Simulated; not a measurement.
# Al(100) / 3 layers Ir(100) / Al(100): resistance against film thickness

Wanted: interface resistance and thickness dependence for Al(100) / 3 layers Ir(100) / Al(100).

Calculated with an electronic-structure code; plane-wave DFT, LDA, PAW files; ballistic transport by layer matching (Landauer), zero bias.

### Step 1. The structure

The cell holds 11 atoms: 8 Al and 3 Ir. Cell: a = 2.862 Å, b = 2.862 Å, c = 21.468 Å, α = 86.2°, β = 86.2°, γ = 90.0°. It derives from Al and Ir. Regions: lead, 8 atoms (8 Al); films, 3 atoms (3 Ir). The structure is stacked along c, and the current runs across the ab planes.

Coordinates:

```cif
data_structure
_symmetry_space_group_name_H-M 'P 1'
_symmetry_Int_Tables_number 1
_cell_length_a 2.8623
_cell_length_b 2.8623
_cell_length_c 21.4684
_cell_angle_alpha 86.178
_cell_angle_beta 86.178
_cell_angle_gamma 90.000
_cell_volume 175.11
loop_
_atom_site_label
_atom_site_type_symbol
_atom_site_fract_x
_atom_site_fract_y
_atom_site_fract_z
_atom_site_occupancy
Al1 Al 0.97633 0.97633 0.04735 1
Al2 Al 0.42898 0.42898 0.14205 1
Al3 Al 0.88163 0.88163 0.23675 1
Al4 Al 0.33428 0.33428 0.33145 1
Ir5 Ir 0.79040 0.79040 0.41920 1
Ir6 Ir 0.25000 0.25000 0.50000 1
Ir7 Ir 0.70960 0.70960 0.58080 1
Al8 Al 0.16572 0.16572 0.66855 1
Al9 Al 0.61837 0.61837 0.76325 1
Al10 Al 0.07102 0.07102 0.85795 1
Al11 Al 0.52367 0.52367 0.95265 1
```

### Step 2. With 3 layers

The film is laid into the lead at the lead's in-plane lattice, and the cell closes on the lead's own image. The mesh across the current, 26×26, is finer than the density's, because channels open and close sharply across the zone. Energies from -1 to 1 eV in steps of 0.036 eV cover the slope of the Fermi function at 300 K, so the program can form a conductance.

input.yaml

```yaml
crystal:
  lattice:
    - [2.862347037, 0.0, 0.0]
    - [0.0, 2.862347037, 0.0]
    - [1.4311735185, 1.4311735185, 21.3727986158]
  atoms:
    - { symbol: Al, position: [0.9763252226, 0.9763252226, 0.0473495548] }
    - { symbol: Al, position: [0.4289756677, 0.4289756677, 0.1420486645] }
    - { symbol: Al, position: [0.8816261129, 0.8816261129, 0.2367477742] }
    - { symbol: Al, position: [0.3342765581, 0.3342765581, 0.3314468838] }
    - { symbol: Ir, position: [0.7904011871, 0.7904011871, 0.4191976258] }
    - { symbol: Ir, position: [0.25, 0.25, 0.5] }
    - { symbol: Ir, position: [0.7095988129, 0.7095988129, 0.5808023742] }
    - { symbol: Al, position: [0.1657234419, 0.1657234419, 0.6685531162] }
    - { symbol: Al, position: [0.6183738871, 0.6183738871, 0.7632522258] }
    - { symbol: Al, position: [0.0710243323, 0.0710243323, 0.8579513355] }
    - { symbol: Al, position: [0.5236747774, 0.5236747774, 0.9526504452] }
kpoints:
  mp_grid: { grid: [13, 13, 2] }
hamiltonian:
  xc: lda
scf:
  occupations: { method: fermi_dirac, width: 0.1 }
output:
  transmission: { leads: [[0, 1]], kmesh: [26, 26], e_range: [-1.0, 1.0], de: 0.036 }
  write_potential: true
  write_density: true
  volumetric_format: npy
  elf: true
```

On the command line:

```sh
dft run input.yaml --threads 4 --pin off --max-ram 8192MiB --backend cpu --events-out ev --progress --plain --runs-dir out
```

Numbers of over 12 decimals in the logs are rounded to 6 here.

The log of the run:

```text
Warning: crystal.symmetry: narrowed to the stabiliser of the k-point mesh — unitary ops 16 → 4; excluded 12 operations that carry a point of the 13×13×2 mesh (shift [0, 0, 0]) off the mesh (the run samples exactly the mesh kpoints.mp_grid names, as under crystal.symmetry.detect: false, and its converged state has the mesh's symmetry, not the crystal's; ε∞, the Born charges and the force constants of a linear response (`dielectric:` by the response, `phonons.method: dfpt`) are averaged over those of the crystal's operations that the state keeps within a tolerance, where `mesh_tensors`, `unaveraged_element` or `gamma_mean_max_change_ev_ang2` stands beside them; [rest of the remark cut]
Engine: dft, x86_64-unknown-linux-gnu
Pseudopotentials: kind: paw
Pseudopotential: Al, paw, valence charge 3, recommended cutoff 420 eV (normal), Al.paw
Pseudopotential: Ir, paw, valence charge 17, recommended cutoff 420 eV (normal), Ir.paw
Functional definition: SPW92
  exchange = slater_x
  correlation = pw_c
Crystal: 11 atoms, lattice volume = 175.108 Å³
Basis set: ecut = 420 eV, 3419 PW (Γ)
Bands: 49, of which v1, the nominal top of the filled ones, is band 38 counted from 1 (37 counted from 0)
Symmetry: 4 space group operations
k-points: 98 of 338
Non-local potential: Al, projectors of the file, l = 0: 2, l = 1: 2, l = 2: 1
Non-local potential: Ir, projectors of the file, l = 0: 3, l = 1: 2, l = 2: 2, l = 3: 1
PAW form: soft (Blöchl's): semilocal exchange-correlation on the pseudo side does not see the compensation charge
PAW frozen core: Al, regenerated for the run's functional, and the local potential with it (the file was generated under x = pbe(κ = 0.804, μ = 0.219515), c = pbe(β = 0.066725))
PAW frozen core: Ir, regenerated for the run's functional, and the local potential with it (the file was generated under x = pbe(κ = 0.804, μ = 0.219515), c = pbe(β = 0.066725))
PAW one-centre angular grid: Al, 110 points (default); XC on 64 Gauss nodes
PAW one-centre angular grid: Ir, 590 points (default); XC on 64 Gauss nodes
Initial density: superposition of atomic densities (neutral atoms: chi_scale 0, normalization atom), corrected by the library's trained network
Initial wavefunctions: pseudopotential atomic-orbital guess
Functional: x = slater, c = lda
SCF iter   1: F=—  HF=-39094.226501 eV  |F-HF|=—  |Δ(HF+E_count)|=         —  Δρ=1.93e-2  dr2=2.10e1  ethr=1.77e-3  ⟨swp⟩=7.1  Hψ=19839  notcnv=0  defer=1
preconditioner: auto → Kerker (q_TF=auto, 2.369 Å⁻¹)  [metal: Δε(μ)=0.014 eV  Ē_g=6.297 eV  σ=0.100 eV  W_gap=0.03  n_scr=40 (ndim 8)  ℏωp=20.0 eV  f_vac=0.000  D(μ)=5.15/eV (n_scr^D=30)]
SCF iter   2: F=—  HF=-39094.029793 eV  |F-HF|=—  |Δ(HF+E_count)|=   1.97e-1  Δρ=1.01e-2  dr2=7.88e0  ethr=1.77e-3  ⟨swp⟩=1.0  Hψ=5586  notcnv=0  defer=2
SCF iter   3: F=—  HF=-39093.921405 eV  |F-HF|=—  |Δ(HF+E_count)|=   1.08e-1  Δρ=2.45e-3  dr2=4.11e-2  ethr=1.77e-3  ⟨swp⟩=1.7  Hψ=4876  notcnv=0  defer=2
SCF iter   4: F=—  HF=-39093.917479 eV  |F-HF|=—  |Δ(HF+E_count)|=   3.93e-3  Δρ=1.16e-3  dr2=3.45e-2  ethr=5.48e-5  ⟨swp⟩=2.5  Hψ=8269  notcnv=0  defer=17
SCF iter   5: F=—  HF=-39093.916921 eV  |F-HF|=—  |Δ(HF+E_count)|=   5.58e-4  Δρ=2.18e-4  dr2=6.70e-4  ethr=4.60e-5  ⟨swp⟩=1.0  Hψ=4737  notcnv=0  defer=17
SCF iter   6: F=—  HF=-39093.916900 eV  |F-HF|=—  |Δ(HF+E_count)|=   2.05e-5  Δρ=3.30e-5  dr2=8.43e-6  ethr=8.94e-7  ⟨swp⟩=1.0  Hψ=4742  notcnv=0  defer=17
SCF iter   7: F=—  HF=-39093.916893 eV  |F-HF|=—  |Δ(HF+E_count)|=   7.18e-6  Δρ=4.86e-6  dr2=7.05e-8  ethr=1.33e-10  ⟨swp⟩=6.6  Hψ=16094  notcnv=0
SCF iter   8: F=-39093.916893 eV  HF=-39093.916893 eV  |F-HF|=4.90e-9  |Δ(HF+E_count)|=   1.01e-8  Δρ=8.84e-7  dr2=5.35e-9  ethr=9.40e-11  ⟨swp⟩=1.0  Hψ=10120  notcnv=0
SCF 1 converged in 8 iterations: F = -39093.916893 eV  dr2 = 5.35e-9
  greatest PAW one-centre occupation: 1.000 electrons in one spin orbital (limit 2), on the Ir atom at site 5 (counted from 0), in its partial waves of l = 0
transmission: 551 of 5490 steps passed
transmission: 1099 of 5490 steps passed
[...]
transmission: 5490 of 5490 steps passed
SCF converged after 8 iterations
Free energy (F): -39093.916893 eV
Harris-Foulkes:  -39093.916893 eV  (|F-HF|=4.90e-9)
Internal energy: -39093.713892 eV  (E = F + TS)
E sigma→0 (E₀):  -39093.815393 eV
Entropy (-TS):   -0.203002 eV (-18.455 meV/atom)
Fermi energy:    11.914258 eV
--- Per-component energies (eV) ---
  E_band       = -763.791215
  E_kinetic    = 2053.221155
  E_local      = -46502.807317  (includes V_loc(G=0)·N_el)
  E_nonlocal   = 326.191398
  E_hartree    = 22619.819567
  E_xc         = -1113.434888
  E_vxc        = -1133.456651  (∫ρ·V_xc dr)
  E_paw        = -30405.670338  (= ΣΔE_a)
  E_vpaw       = -746.597881  (= ΣTr[D̂ρ^β])
  E_aug_tail   = 0.000124  (compensation charges beyond the density's cutoff)
  E_ewald      = 13927.285869
  E_core_change = 1.680539  (= ΣΔE_core)
  E_smearing   = -0.203002  (= −TS)
  E_closure    = -0.000000  (closes the sum)
  Σ components = -39093.916893   (vs F -39093.916893, Δ=0.00e0)
--- Band table (eV; the first three rows and the last of 98) ---
  k-point 0: bands = [... 34 lower, 11.3665, 12.0386, 12.0388, 12.4199, 13.0982, 14.1503, 16.9428, 17.3196, ... 7 higher]
  k-point 1: bands = [... 34 lower, 12.0058, 12.0386, 12.0388, 12.1883, 12.4199, 14.7776, 16.4452, 17.3216, ... 7 higher]
  k-point 2: bands = [... 34 lower, 11.3045, 11.8689, 12.2656, 12.2912, 13.6829, 14.2871, 15.4439, 15.7828, ... 7 higher]
  k-point 97: bands = [... 34 lower, 11.4024, 11.5223, 11.6860, 11.9304, 11.9661, 12.0484, 12.2270, 12.3663, ... 7 higher]
--- Transmission ---
  basis      : 69 plane waves across, 30 finite elements along
  points     : 183, standing for a mesh of 26 x 26
  filling    : by the input's occupations and mesh, since the crystals that have channels conduct as metals do. If one of these is a semiconductor, that mesh has misplaced its level
  energies   : 56 from -1.000000 to 0.980000 eV about the Fermi level, 0.036000 eV apart; the leads are filled to 0.000000 eV, and channels, transmission and decay are at 0.008000 eV
  crystal 0  : Al1, at the sites [0, 1], period 2.0240 Å, over 16.19 Å; its Hamiltonian steps by up to 23.1 meV
    offset         : up to 0.0000 Å between an atom of the period and one for which it stands
    filled         : 21.6 meV under the level at which it is neutral
    channels       : 1.628698e0 a spin
    conductance    : 1.5406e15 S/m² at 300 K; may be off by some 0.0 % by where its bands' edges are placed, 5.5 % from the k-mesh, 0.1 % from the distance to neutral
    slowest decay  : 0.0224 /Å at (0.5000, 0.4615)
  junction   : crystal 0 to crystal 0, 0.70 to 20.05 Å
    transmission   : 3.940018e-1 a spin
    conductance    : 3.7419e14 S/m² at 300 K (3.7695e14 on every other point, 3.7339e14 on every other energy)
    error estimate : 0.2 % from the energy spacing and 0.0 % from band edges of the leads and from resonances (wavevectors taken as independent; lower de), 10.5 % from the k-mesh, 13.8 % from the steps of its leads' Hamiltonians or their offsets (lay more layers), 0.6 % from the distance to neutral
    resistance     : 2.0234e-3 Ω µm² beyond half of each lead's own
```

Elapsed: 3.5 min, on 4 threads of Intel Xeon Platinum 8259CL at 2.50GHz (Skylake/Cascade Lake), shared host; peak memory 0.93 GiB.

This step gave:

```yaml
free_energy: -39093.9169 eV
energy_at_zero_smearing: -39093.8154 eV
fermi_energy: 11.91 eV
cell_area: 8.193 Å²
step_of_the_lead_s_potential: 23.1 meV
ballistic_conductance_of_the_lead: 1.54e15 S/m²
estimated_errors_of_the_lead_s_conductance: 0, 5.5, 0.1 % (band edges, k-mesh, distance from neutral)
lead_conductance_per_cell: 1.629 G₀
conductance_of_the_junction: 3.74e14 S/m²
junction_conductance_per_cell: 0.3957 G₀
estimated_errors_of_the_junction_s_conductance: 0.2, 0, 10.5, 13.8, 0.6 % (energy step, band edges, k-mesh, leads' steps, distance from neutral)
area_resistance_that_the_stack_adds_contact_term_taken_off_spin_by_spin: 2.023 fΩ m²
```

Per spin. The transmission, zone mean by energy, zero at the Fermi level:

energy (eV), transmission, zone mean and a bar from the least value:
```
   -1.000      0.544 ####################
   -0.964      0.555 ######################
   -0.892      0.553 #####################
   -0.856      0.545 ####################
   -0.784      0.510 ################
   -0.748      0.517 #################
   -0.676      0.488 #############
   -0.640      0.474 ###########
   -0.568      0.489 #############
   -0.532      0.482 ############
   -0.460      0.439 #######
   -0.424      0.430 ######
   -0.352      0.439 #######
   -0.316      0.425 #####
   -0.244      0.420 ####
   -0.208      0.413 ####
   -0.136      0.384 
   -0.100      0.389 #
   -0.028      0.396 ##
    0.008      0.394 #
    0.080      0.396 #
    0.116      0.419 ####
    0.188      0.502 ###############
    0.224      0.523 ##################
    0.296      0.525 ##################
    0.332      0.498 ##############
    0.404      0.503 ###############
    0.440      0.497 ##############
    0.512      0.573 ########################
    0.548      0.591 ##########################
    0.620      0.622 ##############################
    0.656      0.581 #########################
    0.728      0.535 ###################
    0.764      0.535 ###################
    0.836      0.542 ####################
    0.872      0.549 #####################
    0.944      0.582 #########################
    0.980      0.588 ##########################
```

Per spin. Table of open channels, zone mean, lead by energy, zero at the Fermi level:

energy (eV), open channels, zone mean, lead and a bar from the least value:
```
   -1.000       1.53 
   -0.928       1.58 #####
   -0.856       1.57 ####
   -0.784       1.56 ###
   -0.712       1.58 #####
   -0.676       1.58 #####
   -0.604       1.55 ##
   -0.532       1.55 ##
   -0.460       1.55 ##
   -0.388       1.56 ###
   -0.316       1.55 ##
   -0.244       1.62 ########
   -0.172       1.62 ########
   -0.100       1.59 ######
   -0.028       1.63 ##########
    0.008       1.63 ##########
    0.080       1.63 ##########
    0.152       1.68 ##############
    0.224       1.70 ################
    0.296       1.76 ######################
    0.368       1.76 ######################
    0.440       1.79 #########################
    0.512       1.77 #######################
    0.584       1.77 #######################
    0.656       1.77 #######################
    0.692       1.79 #########################
    0.764       1.82 ###########################
    0.836       1.80 ##########################
    0.908       1.82 ###########################
    0.980       1.84 ##############################
```

Transmission over k1 and k2. At 0.0080 eV from the Fermi level.

Ten even steps from '0' (0.00) to '9' (2.50):
```
06401112410134310142111046
24320122410134310142210234
00223422300012100032243220
11032331000100010001332301
11143322100000000012233411
11223233210003000123323221
22221233320002000233321222
44430123000001000003210344
01100012000000000002100011
00000000000000000000000000
11101000000000000000001011
33310000000000000000000133
44420032100003000012300244
33310000000000000000000133
11101000000000000000001011
00000000000000000000000000
01100012000000000002100011
44430123000001000003210344
22221233320002000233321222
11223233210003000123323221
11143322100000000012233411
11032331000100010001332301
00223422300012100032243220
24320122410134310142210234
06401112410134310142111046
90201112400134310042111020
```
Columns: k1 (b1) from -0.5 to 0.462; rows upwards: k2 (b2) from -0.5 to 0.462.

Open channels over k1 and k2. At 0.0080 eV from the Fermi level.

Values, 12 rows by 16 columns, each cell a mean:
```
2.68 3.32 1.83 1.97 2.00 1.96 1.92 1.92 1.92 1.92 1.92 1.99 2.00 1.82 2.33 3.65
1.85 1.99 2.93 2.41 1.53 1.21 1.00 1.00 1.00 1.00 1.00 1.36 1.76 2.79 2.66 1.73
2.00 2.00 2.04 1.46 1.02 1.23 1.62 1.69 1.69 1.69 1.44 1.16 1.05 1.83 2.01 2.00
2.00 1.95 1.32 1.00 1.49 1.23 1.23 1.23 1.23 1.23 1.23 1.40 1.24 1.00 1.66 2.00
2.00 1.85 1.00 1.26 1.88 1.00 1.00 1.00 1.00 1.00 1.00 1.31 1.83 1.00 1.23 2.00
2.00 1.85 1.00 1.31 1.92 1.00 1.00 1.00 1.00 1.00 1.00 1.31 1.92 1.00 1.23 2.00
2.00 1.85 1.00 1.31 1.92 1.00 1.00 1.00 1.00 1.00 1.00 1.31 1.92 1.00 1.23 2.00
2.00 1.87 1.07 1.12 1.73 1.00 1.00 1.00 1.00 1.00 1.00 1.31 1.54 1.00 1.33 2.00
2.00 2.00 1.59 1.02 1.22 1.46 1.66 1.69 1.69 1.69 1.57 1.41 1.09 1.11 1.88 2.00
2.00 1.86 2.56 2.18 1.09 1.00 1.20 1.23 1.23 1.23 1.11 1.00 1.31 2.64 2.24 1.88
2.59 2.65 2.59 2.11 1.89 1.63 1.38 1.38 1.38 1.38 1.38 1.81 1.96 2.19 2.81 2.46
2.15 3.16 1.78 1.99 2.00 2.00 2.00 2.00 2.00 2.00 2.00 2.00 2.00 1.96 2.20 2.83
```
Columns: k1 (b1) from -0.5 to 0.462; rows upwards: k2 (b2) from -0.5 to 0.462.

Valence density in the ca plane at fractional y = 0.071, with atoms of Al within 0.2 Å of it. It is the smooth field of the valence electrons, not physical close to the nuclei.

Ten steps, logarithmic in the rise over the least value, from '0' (0.1 e/Å³) to '9' (5.3 e/Å³), each cell a mean:
```
22001221112221122211234566544454444433222222
22212221112222122221234677643333445443222222
22222222222222222222234566544444445543222222
22222222222222222222233445445665444433222222
22222222222222222222223333457887543333222222
22222222222222222222223223358998532222200222
22112222222222222222233333457998532222100122
21001221112222222222233455446776543322210222
```
Columns run along c (16.0 Å, from fractional 0.00 to 0.75 of the cell), rows up along a (2.9 Å).

ELF in the ca plane at fractional y = 0.071, with atoms of Al within 0.2 Å of it. It is the smooth field of the valence electrons, not physical close to the nuclei.

Ten even steps from '0' (0.04) to '9' (0.66), each cell a mean:
```
83002774346862159755564455444333443346755898
97326975557883269755554466433334333345777899
99889987778997689876675455444334433345677789
88888899899987789986686434444544443346777899
88888899999877778985577433445885443347744798
99789988889987789985577533337997432346300498
86226986668997789986686433446997432245100287
72002875456884379866675444444664443346400497
```
Columns run along c (16.0 Å, from fractional 0.00 to 0.75 of the cell), rows up along a (2.9 Å).

Electrostatic potential energy in the ca plane at fractional y = 0.071, with atoms of Al within 0.2 Å of it. With pseudopotentials it is smooth inside the atoms' cores, unlike the true potential.

Ten even steps from '0' (-20 eV) to '9' (13 eV), each cell a mean:
```
74564699999854447999998522688778888899754689
85444799999854347999998500489999976799988899
98767999999976568998898633689889976789999999
99999998888998889976689877886447888899877899
99899998778999999864468999972002799998644689
97667999889999999864468999960000599997455479
74445899999986679986678999971000699996466469
64664699999864458998889877885113799997444469
```
Columns run along c (16.0 Å, from fractional 0.00 to 0.75 of the cell; values clipped at the 3rd and 97th percentile), rows up along a (2.9 Å).

The lead's potential steps by 23 meV from period to period, small in itself. The program estimates the junction's conductance to 10 % from the k-mesh, 0.6 % from the leads' distance from neutral and 14 % from their steps.

By hand: 1/G − 1/G_lead = 1/0.3742 − 1/1.541 = 2.02 fΩ m² with G in 10¹⁵ S/m².

(Part 1 of 3 ends here.)

[Logs are printed without paths, hosts, clocks, repeated set-up lines and the standing remarks that a program may print on its own settings, such as how far it seeks lower states.]

[Hosts, paths, dates, database ids (printed as entryN), source tags and the programs' standing remarks are cut or masked in the printed files.]
